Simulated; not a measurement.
# 1T-MnCl2 monolayer in a perpendicular field

Aim: how the 1T-MnCl2 monolayer screens a field along its normal, and what the field does to its bands. A positive field points along +c.

Calculated with an electronic-structure code; plane-wave DFT, PBE-D3(BJ), built-in PAW.

### 1. The starting structure

The cell holds 3 atoms: 2 Cl and 1 Mn. Cell: a = 3.720 Å, b = 3.720 Å, c = 34.959 Å, α = 90.0°, β = 90.0°, γ = 120.0°. Vacuum lies along c.

### 2. Relaxing the slab

The starting cell is a guess, so the in-plane lattice and the atoms are relaxed first, with the slab cut off from its images along the normal.

Input file input.yaml:

```yaml
crystal:
  lattice:
    - [3.72, 0.0, 0.0]
    - [-1.86, 3.2216145021, 0.0]
    - [0.0, 0.0, 34.9587345402]
  atoms:
    - { symbol: Cl, position: [0.6666666667, 0.3333333333, 0.471985048] }
    - { symbol: Mn, position: [0.0, 0.0, 0.5], spin: 4.0 }
    - { symbol: Cl, position: [0.3333333333, 0.6666666667, 0.528014952] }
  periodic: [true, true, false]
magnetization:
  spin_polarized: true
kpoints:
  mp_grid: { grid: [12, 12, 1] }
hamiltonian:
  xc: pbe
  dispersion: d3bj
scf:
  occupations: { method: fermi_dirac, width: 0.05 }
  convergence: { dr2_threshold: 1.0e-09 }
relax:
  f_tol: 0.004
  max_steps: 90
  cell: {}
output:
  write_potential: true
  write_density: true
  volumetric_format: npy
```

Run with:

```bash
$ dft run input.yaml --threads 2 --pin off --max-ram 3072MiB --backend cpu --events-out ev --progress --plain --runs-dir out
```

Numbers of over 12 decimals in the logs are rounded to 6 here.

What it wrote:

```text
Warning: relax.cell: scf.convergence.dr2_threshold = 1e-9 eV is looser than the 2.09773586623e-10 eV advised for a relaxation that steers and ends on the stress (1e-10 eV for each atom of the cell: 3, times the square of relax.cell.stress_2d_tol = 0.05 N/m over 12.0 Å (the atoms' height at the walk's start and 5 Å past either face), 4.181e-2 GPa, over a crystal's default 0.05). What an SCF threshold leaves in a stress goes as its square root, and in the free energy as the threshold itself, and one threshold admits the most on a small cell: [figures from the program's tests cut] Set scf.convergence.dr2_threshold to 2.09773586623e-10 eV or tighter. [rest of the remark cut]
Engine: dft, x86_64-unknown-linux-gnu
Pseudopotentials: kind: paw
Pseudopotential: Cl, paw, valence charge 7, recommended cutoff 420 eV (normal), Cl.paw
Pseudopotential: Mn, paw, valence charge 15, recommended cutoff 420 eV (normal), Mn.paw
Functional definition: PBE
  parameter kappa = 0.804
  parameter beta = 0.066725
  exchange = pbe_x(kappa = kappa, mu = beta*pi^2/3)
  correlation = pbe_c(beta = beta)
Crystal: 3 atoms, lattice volume = 418.960 Å³
Basis set: ecut = 420 eV, 8229 PW (Γ), exchange–correlation on 50×50×480 points (8 copies of the dense FFT grid, shifted against one another)
Bands: 21, of which v1, the nominal top of the filled ones, is band 15 counted from 1 (14 counted from 0)
Symmetry: 12 space group operations
Space group: P-3m1 (ITA 164), of the structure as read, at distance tolerance 7.5e-5 Å
Magnetic group: BNS 164.85 (UNI 1315), of the structure as read, at distance tolerance 7.5e-5 Å
k-points: 19 of 144
Non-local potential: Cl, projectors of the file, l = 0: 2, l = 1: 2, l = 2: 2
Non-local potential: Mn, projectors of the file, l = 0: 3, l = 1: 2, l = 2: 3, l = 3: 1
PAW form: soft (Blöchl's): semilocal exchange-correlation on the pseudo side does not see the compensation charge
PAW one-centre angular grid: Cl, 110 points (default); XC on 64 Gauss nodes
PAW one-centre angular grid: Mn, 590 points (default); XC on 64 Gauss nodes
Initial density: superposition of atomic densities (neutral atoms: chi_scale 0, normalization atom)
Starting moments: Σ|m| = 4 μB on 1 of 3 sites
Initial wavefunctions: pseudopotential atomic-orbital guess
Functional: x = pbe(κ = 0.804, μ = 0.219515), c = pbe(β = 0.066725)
iter 1 solved again at ethr=2.94e-3 eV; its pass at ethr=3.10e-3 eV (dr2=8.52e-1 eV) is discarded
SCF iter   1: F=—  HF=-6059.568174 eV  |F-HF|=—  |Δ(HF+E_count)|=         —  Δρ=1.94e-2 (↑1.94e-2 ↓1.27e-2)  dr2=8.38e-1  dr2_m=8.51e-1  M=4.976 μB ∫|m|=4.976 μB  β_m=0.30  ethr=2.94e-3  ⟨swp⟩=1.0  Hψ=7843  notcnv=0
Mixer restart at iter 1: flushing history
preconditioner: auto → Resta (q_TF=auto, 1.748 Å⁻¹)  ε∞=1.6  [insulator: Δε(μ)=0.130 eV  Ē_g=10.870 eV  σ=0.050 eV  W_gap=0.56  n_scr=18 (ndim 8)  ℏωp=8.3 eV  f_vac=0.831  D(μ)=0.43/eV (n_scr^D=4)  ε∞_Penn≈1.6  vacuum switching on, ρ_ref=8.6e-3 e/Å³]
spin=Collinear: Resta preconditioning applied to the charge; magnetization (m = ρ↑ − ρ↓) channel mixes plain (no charge-response kernel on spin).
SCF iter   2: F=—  HF=-6059.869954 eV  |F-HF|=—  |Δ(HF+E_count)|=   3.02e-1  Δρ=1.25e-2 (↑1.25e-2 ↓9.02e-3)  dr2=2.50e-1  dr2_m=3.95e-1  M=4.997 μB ∫|m|=4.997 μB  β_m=0.55  ethr=2.89e-3  ⟨swp⟩=4.1  Hψ=1588  notcnv=0  defer=9
SCF iter   3: F=—  HF=-6060.368035 eV  |F-HF|=—  |Δ(HF+E_count)|=         —  Δρ=2.25e-3 (↑2.25e-3 ↓1.16e-3)  dr2=2.03e-2  dr2_m=7.95e-3  M=5.000 μB ∫|m|=5.000 μB  β_m=0.55  ethr=8.64e-4  ⟨swp⟩=5.4  Hψ=2236  notcnv=0  defer=15
SCF iter   4: F=—  HF=-6060.396217 eV  |F-HF|=—  |Δ(HF+E_count)|=   2.82e-2  Δρ=7.56e-4 (↑7.56e-4 ↓3.85e-4)  dr2=2.71e-3  dr2_m=3.40e-4  M=5.000 μB ∫|m|=5.000 μB  β_m=0.51  ethr=6.99e-5  ⟨swp⟩=3.5  Hψ=1934  notcnv=0  defer=21
SCF iter   5: F=—  HF=-6060.395373 eV  |F-HF|=—  |Δ(HF+E_count)|=   8.44e-4  Δρ=2.83e-4 (↑2.83e-4 ↓2.48e-4)  dr2=6.43e-4  dr2_m=1.40e-4  M=5.000 μB ∫|m|=5.000 μB  β_m=0.58  ethr=9.36e-6  ⟨swp⟩=3.1  Hψ=1905  notcnv=0  defer=20
SCF iter   6: F=—  HF=-6060.396413 eV  |F-HF|=—  |Δ(HF+E_count)|=   1.04e-3  Δρ=1.11e-4 (↑8.10e-5 ↓1.11e-4)  dr2=5.49e-5  dr2_m=2.14e-5  M=5.000 μB ∫|m|=5.000 μB  β_m=0.69  ethr=2.22e-6  ⟨swp⟩=3.6  Hψ=1706  notcnv=0  defer=20
SCF iter   7: F=—  HF=-6060.396556 eV  |F-HF|=—  |Δ(HF+E_count)|=   1.44e-4  Δρ=3.13e-5 (↑2.55e-5 ↓3.13e-5)  dr2=6.44e-6  dr2_m=1.82e-6  M=5.000 μB ∫|m|=5.000 μB  β_m=0.62  ethr=1.89e-7  ⟨swp⟩=3.1  Hψ=1504  notcnv=0  defer=22
SCF iter   8: F=—  HF=-6060.396564 eV  |F-HF|=—  |Δ(HF+E_count)|=   7.48e-6  Δρ=8.28e-6 (↑4.65e-6 ↓8.28e-6)  dr2=1.88e-7  dr2_m=1.28e-7  M=5.000 μB ∫|m|=5.000 μB  β_m=0.76  ethr=2.22e-8  ⟨swp⟩=2.8  Hψ=1437  notcnv=0  defer=22
SCF iter   9: F=—  HF=-6060.396564 eV  |F-HF|=—  |Δ(HF+E_count)|=   4.17e-7  Δρ=1.42e-6 (↑9.10e-7 ↓1.42e-6)  dr2=3.13e-9  dr2_m=4.05e-9  M=5.000 μB ∫|m|=5.000 μB  β_m=0.87  ethr=6.50e-10  ⟨swp⟩=3.2  Hψ=1745  notcnv=0  defer=22
SCF iter  10: F=—  HF=-6060.396564 eV  |F-HF|=—  |Δ(HF+E_count)|=   1.49e-8  Δρ=1.34e-7 (↑1.34e-7 ↓9.38e-8)  dr2=3.51e-11  dr2_m=3.87e-11  M=5.000 μB ∫|m|=5.000 μB  β_m=0.90  ethr=1.08e-11  ⟨swp⟩=3.9  Hψ=1865  notcnv=0  defer=22
SCF iter  11: F=-6060.396564 eV  HF=-6060.396564 eV  |F-HF|=1.82e-12  |Δ(HF+E_count)|=  9.26e-10  Δρ=3.09e-8 (↑3.09e-8 ↓2.85e-8)  dr2=3.03e-12  dr2_m=2.68e-12  M=5.000 μB ∫|m|=5.000 μB  ethr=1.00e-12  ⟨swp⟩=6.8  Hψ=4914  notcnv=0
WARN: dispersion: an atom stands within reach of a switch of its C6 between two reference coordination numbers of its element: through that C6 alone, e_disp changes by 0.025 eV or more while the distances to its neighbours run over a stretch of 0.05 Å that contains this geometry (sites counted from 0 in the run's list of atoms or, in a supercell that it derives, in that cell's: here a list of 3) — site 1 (Mn): coordination number 5.753 (about 5.58 to 5.93 with every neighbour 0.05 Å farther or nearer), switch near 5.763 between the references 1.641 (weight 0.66) and 9.885 (weight 0.34), e_disp changing by some 0.13 eV. [rest of the remark cut]
SCF 1 converged in 11 iterations: F = -6060.396564 eV  dr2 = 3.03e-12
  greatest PAW one-centre occupation: 1.004 electrons in one spin orbital (limit 2), on the Mn atom at site 1 (counted from 0), in its partial waves of l = 1
relax step   1: F+E_penalty+E_count = -6060.39656413 eV  Δ(F+E_penalty+E_count) = +0.000e0 eV  max|allowed force component| = 4.438e0 eV/Å  Δτ_max = 0.0000 Å  P = +19.003 N/m  Ω = 418.960 Å³  fix = [c, alpha, beta]  reactions: c +0.000 N/m  (11 SCF iters, accepted)
[...]
relax step   5: F+E_penalty+E_count = -6061.61752894 eV  Δ(F+E_penalty+E_count) = -4.463e-4 eV  max|allowed force component| = 2.160e-2 eV/Å  Δτ_max = 0.0001 Å  P = +0.240 N/m  Ω = 401.909 Å³  energy of the carried Pulay correction = +4.740e-4 eV  fix = [c, alpha, beta]  reactions: c +0.000 N/m  (7 SCF iters, accepted)
[...]
relax step   6: F+E_penalty+E_count = -6061.61805616 eV  Δ(F+E_penalty+E_count) = -5.272e-4 eV  max|allowed force component| = 3.410e-4 eV/Å  Δτ_max = 0.0032 Å  P = +0.004 N/m  Ω = 405.079 Å³  energy of the carried Pulay correction = +3.844e-4 eV  fix = [c, alpha, beta]  reactions: c +0.000 N/m  (8 SCF iters, accepted)
Initial wavefunctions: pseudopotential atomic-orbital guess (no wavefunctions were taken with the density)
iter 1 solved again at ethr=2.30e-6 eV; its pass at ethr=3.10e-3 eV (dr2=6.68e-4 eV) is discarded
SCF iter   1: F=—  HF=-6061.617653 eV  |F-HF|=—  |Δ(HF+E_count)|=         —  Δρ=1.34e-5 (↑7.13e-6 ↓1.34e-5)  dr2=4.13e-7  dr2_m=1.63e-7  M=5.000 μB ∫|m|=5.000 μB  β_m=0.65  ethr=2.30e-6  ⟨swp⟩=4.4  Hψ=9595  notcnv=0
eigensolver tolerance schedule: the retry pair's looser diagonalisation over-reported the residual by 1616.32 of it (diagonalisation noise at an unbounded share of the residual, at the tolerance the schedule requests for it); recorded, not acted on — ethr = c·dr2/N_el stays at c = 1.0e-1
preconditioner: auto → Resta (q_TF=auto, 1.758 Å⁻¹)  ε∞=1.7  [insulator: Δε(μ)=1.705 eV  Ē_g=10.375 eV  σ=0.050 eV  W_gap=1.00  n_scr=18 (ndim 8)  ℏωp=8.5 eV  f_vac=0.816  D(μ)=0.00/eV (n_scr^D=0)  ε∞_Penn≈1.7  vacuum switching on, ρ_ref=7.8e-3 e/Å³]
spin=Collinear: Resta preconditioning applied to the charge; magnetization (m = ρ↑ − ρ↓) channel mixes plain (no charge-response kernel on spin).
SCF iter   2: F=—  HF=-6061.617703 eV  |F-HF|=—  |Δ(HF+E_count)|=   4.94e-5  Δρ=4.76e-6 (↑4.76e-6 ↓4.12e-6)  dr2=7.29e-8  dr2_m=3.37e-8  M=5.000 μB ∫|m|=5.000 μB  β_m=0.59  ethr=1.42e-9  ⟨swp⟩=4.2  Hψ=2210  notcnv=0
SCF iter   3: F=—  HF=-6061.617703 eV  |F-HF|=—  |Δ(HF+E_count)|=   2.26e-7  Δρ=2.05e-6 (↑6.90e-7 ↓2.05e-6)  dr2=1.82e-8  dr2_m=4.57e-9  M=5.000 μB ∫|m|=5.000 μB  β_m=0.63  ethr=2.51e-10  ⟨swp⟩=2.4  Hψ=1283  notcnv=0
SCF iter   4: F=—  HF=-6061.617703 eV  |F-HF|=—  |Δ(HF+E_count)|=   7.74e-8  Δρ=1.72e-6 (↑1.72e-6 ↓1.07e-6)  dr2=2.68e-9  dr2_m=6.32e-9  M=5.000 μB ∫|m|=5.000 μB  β_m=0.77  ethr=6.27e-11  ⟨swp⟩=2.9  Hψ=1593  notcnv=0
SCF iter   5: F=—  HF=-6061.617703 eV  |F-HF|=—  |Δ(HF+E_count)|=   2.60e-8  Δρ=6.15e-7 (↑1.45e-7 ↓6.15e-7)  dr2=2.94e-9  dr2_m=4.22e-10  M=5.000 μB ∫|m|=5.000 μB  β_m=0.77  ethr=9.23e-12  ⟨swp⟩=2.8  Hψ=1480  notcnv=0
SCF iter   6: F=—  HF=-6061.617703 eV  |F-HF|=—  |Δ(HF+E_count)|=   1.82e-9  Δρ=2.36e-7 (↑2.36e-7 ↓1.92e-7)  dr2=8.57e-10  dr2_m=8.69e-12  M=5.000 μB ∫|m|=5.000 μB  β_m=0.68  ethr=9.23e-12  ⟨swp⟩=2.7  Hψ=1482  notcnv=0
iter 7 met the thresholds in force, and the SCF goes on: an eigenvalue changes by 0.13 meV, over its tolerance of 0.06 meV (output.eigenvalues, Limitations)
SCF iter   7: F=-6061.617703 eV  HF=-6061.617703 eV  |F-HF|=3.33e-10  |Δ(HF+E_count)|=   1.15e-9  Δρ=1.91e-7 (↑7.38e-8 ↓1.91e-7)  dr2=3.90e-10  dr2_m=1.39e-11  M=5.000 μB ∫|m|=5.000 μB  β_m=0.74  ethr=2.96e-12  ⟨swp⟩=10.4  Hψ=5930  notcnv=0
SCF iter   8: F=-6061.617703 eV  HF=-6061.617703 eV  |F-HF|=2.00e-11  |Δ(HF+E_count)|=  8.37e-11  Δρ=2.77e-8 (↑9.25e-9 ↓2.77e-8)  dr2=7.72e-12  dr2_m=4.14e-13  M=5.000 μB ∫|m|=5.000 μB  ethr=1.34e-12  ⟨swp⟩=6.0  Hψ=3962  notcnv=0
SCF 7 converged in 8 iterations: F = -6061.617703 eV  dr2 = 7.72e-12
relax step   7: F+E_penalty+E_count = -6061.61770312 eV  Δ(F+E_penalty+E_count) = +3.530e-4 eV  max|allowed force component| = 2.808e-4 eV/Å  Δτ_max = 0.0000 Å  P = +0.003 N/m  Ω = 405.079 Å³  fix = [c, alpha, beta]  reactions: c +0.000 N/m  stress off target by 3.14e-3 N/m on what of the cell is left free  SCF on the basis re-selected at this cell (its energy is not comparable with the rows above)  (8 SCF iters)
basis re-selected at this cell: Δ(F+E_penalty+E_count) = +3.530e-4 eV, ΔP = -0.001 N/m vs the last step (what re-selecting the basis moved, of the pressure what is left beyond the Pulay correction that the steps carried, after the strain that the cell walked since its last selection, with what the two solves' SCF thresholds leave and, on support functions, any second-order correction that the steps lacked; it is no m [...]
WARN: The output density's exchange-correlation potential varies sharply where the density is thin. Do not read a vacuum level from v_tot or v_xc, or from such a field of the output density. On a cell that repeats whose density bears no net charge and no dipole along the vacuum's axis use v_es (v_loc + v_h of the components); under efield.dipole_correction with no amplitude use v_es + v_field, which holds any externa [...]
SCF converged after 8 iterations
an eigenvalue changed by more than its tolerance at an iteration that met the thresholds in force, so the SCF went on 1 time: the last check found none over its tolerance
Magnetization: 5.0000 μB (17.0000 up, 12.0000 down)
Absolute magnetization: 5.0001 μB (∫|ρ↑−ρ↓|, with the PAW one-centre terms)
Spin contamination: 0.0060 ħ² per cell (⟨S²⟩ above its minimum at these occupations)
Per-site moments (μB) at R_I (Å): [(0.118990, 1.045209), (4.369619, 1.045209), (0.118990, 1.045209)]
Free energy (F): -6061.617703 eV
Harris-Foulkes:  -6061.617703 eV  (|F-HF|=2.00e-11)
Internal energy: -6061.617703 eV  (E = F + TS)
E sigma→0 (E₀):  -6061.617703 eV
Fermi energy:    -5.412933 eV
--- Per-component energies (eV) ---
  E_band       = -730.284871
  E_kinetic    = 620.458742
  E_local      = -52131.964834  (includes V_loc(G=0)·N_el)
  E_nonlocal   = 311.531131
  E_hartree    = 25579.623069
  E_xc         = -324.269108
  E_vxc        = -384.596826  (∫ρ·V_xc dr)
  E_paw        = -2626.933826  (= ΣΔE_a)
  E_vpaw       = -304.959680  (= ΣTr[D̂ρ^β])
  E_aug_tail   = 0.000169  (compensation charges beyond the density's cutoff)
  E_ewald      = 22510.492777
  E_disp       = -0.555822  (pairwise vdW)
  E_smearing   = -0.000000  (= −TS)
  E_closure    = -0.000000  (closes the sum)
  Σ components = -6061.617703   (vs F -6061.617703, Δ=0.00e0)
--- Forces (eV/Å), atoms counted from 1 ---
  atom   1  Cl    -0.00000000    -0.00000000     0.00028081
  atom   2  Mn    -0.00000000    -0.00000000     0.00000000
  atom   3  Cl     0.00000000     0.00000000    -0.00028081
  max |Σ_I F_I| component: 9.25e-18 eV/Å
--- 2D stress c σ (N/m, compression-positive) ---
        0.003136       0.000000      -0.000000
       -0.000000       0.003136       0.000000
       -0.000000       0.000000       0.000000
  P = ½ c Tr σ = 0.0031 N/m
--- Band table (eV; the first three rows and the last of 38) ---
  k-point 0 ↑: bands = [... 11 lower, -8.3867, -8.3562, -8.3562, -7.9196, -6.2715, -6.2715, -2.5312, -1.1382, ... 2 higher]
  k-point 1 ↑: bands = [... 11 lower, -8.6383, -8.2361, -8.1093, -7.8096, -6.4110, -6.3016, -2.2989, -0.8715, ... 2 higher]
  k-point 2 ↑: bands = [... 11 lower, -8.5691, -8.2342, -7.9360, -7.7103, -6.6638, -6.3627, -1.7361, -0.3642, ... 2 higher]
  k-point 18 ↓: bands = [... 11 lower, -9.0538, -3.9525, -3.7762, -3.7762, -3.0827, -3.0827, 0.6525, 1.8751, ... 2 higher]
  the weakly bound empty levels are not read free of the cell's end (no_gap_told)
--- Relaxed structure (6 steps of the walk, 6 accepted, 1 SCFs on fresh bases) ---
  F+E_penalty+E_count = -6061.61770312 eV   max|allowed force component| = 2.808e-4 eV/Å   (the final SCF, on the basis selected at the relaxed cell)
  cell:  # Å, volume = 405.0791 Å³
    - [3.657857, 0.0, 0]
    - [-1.828929, 3.167797, 0]
    - [0, 0, 34.9587345402]
  atoms:
    - { symbol: Cl, position: [0.666667, 0.333333, 0.459949] }
    - { symbol: Mn, position: [0, 0, 0.5] }
    - { symbol: Cl, position: [0.333333, 0.666667, 0.540051] }
```

It took 86 s on 2 threads of Intel Xeon Platinum 8259CL at 2.50GHz (Skylake/Cascade Lake), shared host; peak memory 0.84 GiB; 2.6 min of CPU time.

The steps of the relaxation:

| step | energy less that of the first step (eV) | largest force component (eV/Å) | volume (Å³) |
| --- | --- | --- | --- |
| 1 | 0.0000 | 4.4376 | 418.96 |
| 2 | -0.9779 | 1.2534 | 428.52 |
| 3 | -1.2135 | 0.2337 | 404.64 |
| 4 | -1.2205 | 0.0341 | 400.96 |
| 5 | -1.2210 | 0.0216 | 401.91 |
| 6 | -1.2215 | 0.0003 | 405.08 |
| 7* | -1.2211 | 0.0003 | 405.08 |

Relaxation steps marked * repeat the geometry before them on a plane-wave basis chosen anew for their cell, so energy and pressure can jump there.

Forces are held to the 12 operations that the run works with; a distortion that breaks them can't arise in this run.

| cell as run | before | after | change |
| --- | --- | --- | --- |
| a (Å) | 3.720 | 3.658 | -1.7 % |
| b (Å) | 3.720 | 3.658 | -1.7 % |

The atoms that moved most (Å, along periodic axes as changes of fractional coordinates times the final cell, across vacuum about the mean position):

| atom | dx | dy | dz | length |
| --- | --- | --- | --- | --- |
| Cl3 | 0.000 | 0.000 | 0.421 | 0.421 |
| Cl1 | 0.000 | 0.000 | -0.421 | 0.421 |

Final coordinates:

```xyz
3
Lattice="3.6579 0.0000 0.0000 -1.8289 3.1678 0.0000 0.0000 0.0000 34.9587" Properties=species:S:1:pos:R:3
Cl    1.8289    1.0559   16.0792
Mn    0.0000    0.0000   17.4794
Cl    0.0000    2.1119   18.8795
```

Numbers from this step:

```
total moment : 5.000 μB
site moments : 0.1190, 4.370, 0.1190 μB
```

Site moment by atom:

| atom | site moment (μB) |
| --- | --- |
| Cl1 | 0.12 |
| Mn2 | 4.37 |
| Cl3 | 0.12 |

The lattice constant a goes from 3.720 to 3.658 Å.

(Part 1 of 2 ends here.)

[Logs are printed without paths, hosts, clocks, repeated set-up lines and the standing remarks that a program may print on its own settings, such as how far it seeks lower states.]

[Hosts, paths, dates, database ids (printed as entryN), source tags and the programs' standing remarks are cut or masked in the printed files.]

[Maps of the electrostatic potential energy from the program leave out the sawtooth potential of an applied field or a dipole correction, so their vacuum need not be flat; planar profiles and work functions include it.]
